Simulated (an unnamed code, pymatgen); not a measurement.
# AgS₂: diffraction from a script

Wanted: positions, intensities and indices of the lines of AgS2. The structure is made up (other elements in a known structure type) and was relaxed with DFT (PBE) in that symmetry; it need not be stable.

Library: pymatgen 2026.9.24; kinematic powder X-ray diffraction, neutral independent atoms without anomalous dispersion, Lorentz-polarisation factor of an unpolarised beam without monochromator. For the neutron runs: kinematic powder neutron diffraction, constant wavelength, bound coherent scattering lengths of natural elements, Lorentz factor 1/(sin² θ cos θ), nuclear scattering alone.

## Run 1: Cu Kα1 X-rays, λ = 1.54056 Å

run.py:

```python
from pymatgen.analysis.diffraction.xrd import XRDCalculator
from pymatgen.core import Lattice, Structure

s = Structure.from_spacegroup(
    "Pnnm", Lattice.orthorhombic(4.97888, 6.27659, 3.96854),
    ["Ag", "S"],
    [[0, 0, 0],
     [0.66357, 0.09571, 0.5]], tol=1e-3)
print(s.composition.formula, "|", len(s), "sites | density %.3f g/cm^3" % s.density)
calc = XRDCalculator(wavelength="CuKa1", debye_waller_factors={"Ag": 0.98, "S": 1.31})
pat = calc.get_pattern(s, two_theta_range=(10, 60))
print("two_theta,d_spacing,intensity,reflections")
for tt, d, i, hkls in zip(pat.x, pat.d_hkls, pat.y, pat.hkls):
    if i < 0.5:
        continue
    print(f"{tt:.3f},{d:.4f},{i:.2f}," + " ".join("(" + " ".join(map(str, h["hkl"])) + ")x%d" % h["multiplicity"] for h in hkls))
```

```console
$ python run.py
```

```text
Ag2 S4 | 6 sites | density 4.606 g/cm^3
two_theta,d_spacing,intensity,reflections
22.779,3.9007,57.43,(1 1 0)x4
26.552,3.3543,17.93,(0 1 1)x4
28.416,3.1383,44.46,(0 2 0)x2
28.743,3.1033,100.00,(1 0 1)x4
32.150,2.7819,6.92,(1 1 1)x8
33.732,2.6549,8.06,(1 2 0)x4
36.048,2.4894,8.25,(2 0 0)x2
38.886,2.3141,1.97,(2 1 0)x4
40.861,2.2066,51.24,(1 2 1)x8
45.328,1.9990,44.26,(2 1 1)x8
45.684,1.9843,17.68,(0 0 2)x2
46.525,1.9503,11.38,(2 2 0)x4
47.075,1.9288,15.09,(1 3 0)x4
49.190,1.8508,14.54,(0 3 1)x4
51.639,1.7686,11.44,(1 1 2)x8
52.216,1.7504,3.77,(2 2 1)x8
52.722,1.7348,3.70,(1 3 1)x8
54.681,1.6771,11.36,(0 2 2)x4
57.381,1.6045,14.00,(3 1 0)x4
57.492,1.6017,1.44,(2 3 0)x4
57.977,1.5894,2.41,(1 2 2)x8
58.798,1.5691,1.11,(0 4 0)x2
59.527,1.5517,3.30,(2 0 2)x4
```

Run time: 1.9 s on 4 threads of Arm Neoverse V1, with other jobs on the host, peak memory 0.17 GiB.

23 lines are printed; the strongest is 101 at 28.74° (d = 3.103 Å).

## Run 2: neutrons of λ = 1.594 Å

run.py:

```python
from pymatgen.analysis.diffraction.neutron import NDCalculator
from pymatgen.core import Lattice, Structure

s = Structure.from_spacegroup(
    "Pnnm", Lattice.orthorhombic(4.97888, 6.27659, 3.96854),
    ["Ag", "S"],
    [[0, 0, 0],
     [0.66357, 0.09571, 0.5]], tol=1e-3)
print(s.composition.formula, "|", len(s), "sites | density %.3f g/cm^3" % s.density)
calc = NDCalculator(wavelength=1.594)
pat = calc.get_pattern(s, two_theta_range=(5, 70))
rows = sorted(zip(pat.y, pat.x, pat.d_hkls, pat.hkls), key=lambda r: -r[0])[:25]
print("the strongest lines\n     I   2theta       d  hkl")
for i, tt, d, hkls in rows:
    print("%6.1f %8.3f %7.4f  " % (i, tt, d) + " ".join("(" + " ".join(map(str, h["hkl"])) + ")x%d" % h["multiplicity"] for h in hkls))
```

```console
$ python run.py
```

```text
Ag2 S4 | 6 sites | density 4.606 g/cm^3
the strongest lines
     I   2theta       d  hkl
 100.0   29.763  3.1033  (1 0 1)x4
  73.2   46.993  1.9990  (2 1 1)x8
  65.0   42.346  2.2066  (1 2 1)x8
  42.6   59.568  1.6045  (3 1 0)x4
  41.3   29.424  3.1383  (0 2 0)x2
  37.0   47.364  1.9843  (0 0 2)x2
  25.9   56.746  1.6771  (0 2 2)x4
  25.4   51.016  1.8508  (0 3 1)x4
  24.3   23.580  3.9007  (1 1 0)x4
  22.7   48.813  1.9288  (1 3 0)x4
  19.5   34.939  2.6549  (1 2 0)x4
  19.5   54.700  1.7348  (1 3 1)x8
  19.4   54.172  1.7504  (2 2 1)x8
  18.8   64.906  1.4853  (2 3 1)x8
  15.7   33.297  2.7819  (1 1 1)x8
  15.4   60.192  1.5894  (1 2 2)x8
  14.9   69.919  1.3909  (2 2 2)x8
  13.1   48.240  1.9503  (2 2 0)x4
  10.9   53.570  1.7686  (1 1 2)x8
   9.1   59.684  1.6017  (2 3 0)x4
   8.5   69.383  1.4003  (1 4 1)x8
   5.9   40.292  2.3141  (2 1 0)x4
   5.5   63.890  1.5063  (2 1 2)x8
   4.5   37.344  2.4894  (2 0 0)x2
   3.8   61.813  1.5517  (2 0 2)x4
```

Time and hardware: 1.8 s on 4 threads of Arm Neoverse V1, with other jobs on the host, peak memory 0.17 GiB.

25 lines are printed; the strongest is 101 at 29.76° (d = 3.103 Å).

**Reading.** The cell of run 1 is orthorhombic, Pnnm. In the true structure no condition holds for general hkl: the lattice is primitive. Further conditions: 0kl: k+l=2n; h0l: h+l=2n (conditions on zones mark glide planes, those on rows screw axes). Absences alone leave Pnn2 and Pnnm; intensities must choose among them.

[Logs are printed without paths, hosts, clocks, repeated set-up lines and the standing remarks that a program may print on its own settings, such as how far it seeks lower states.]

[A formula made up here can match a known compound.]
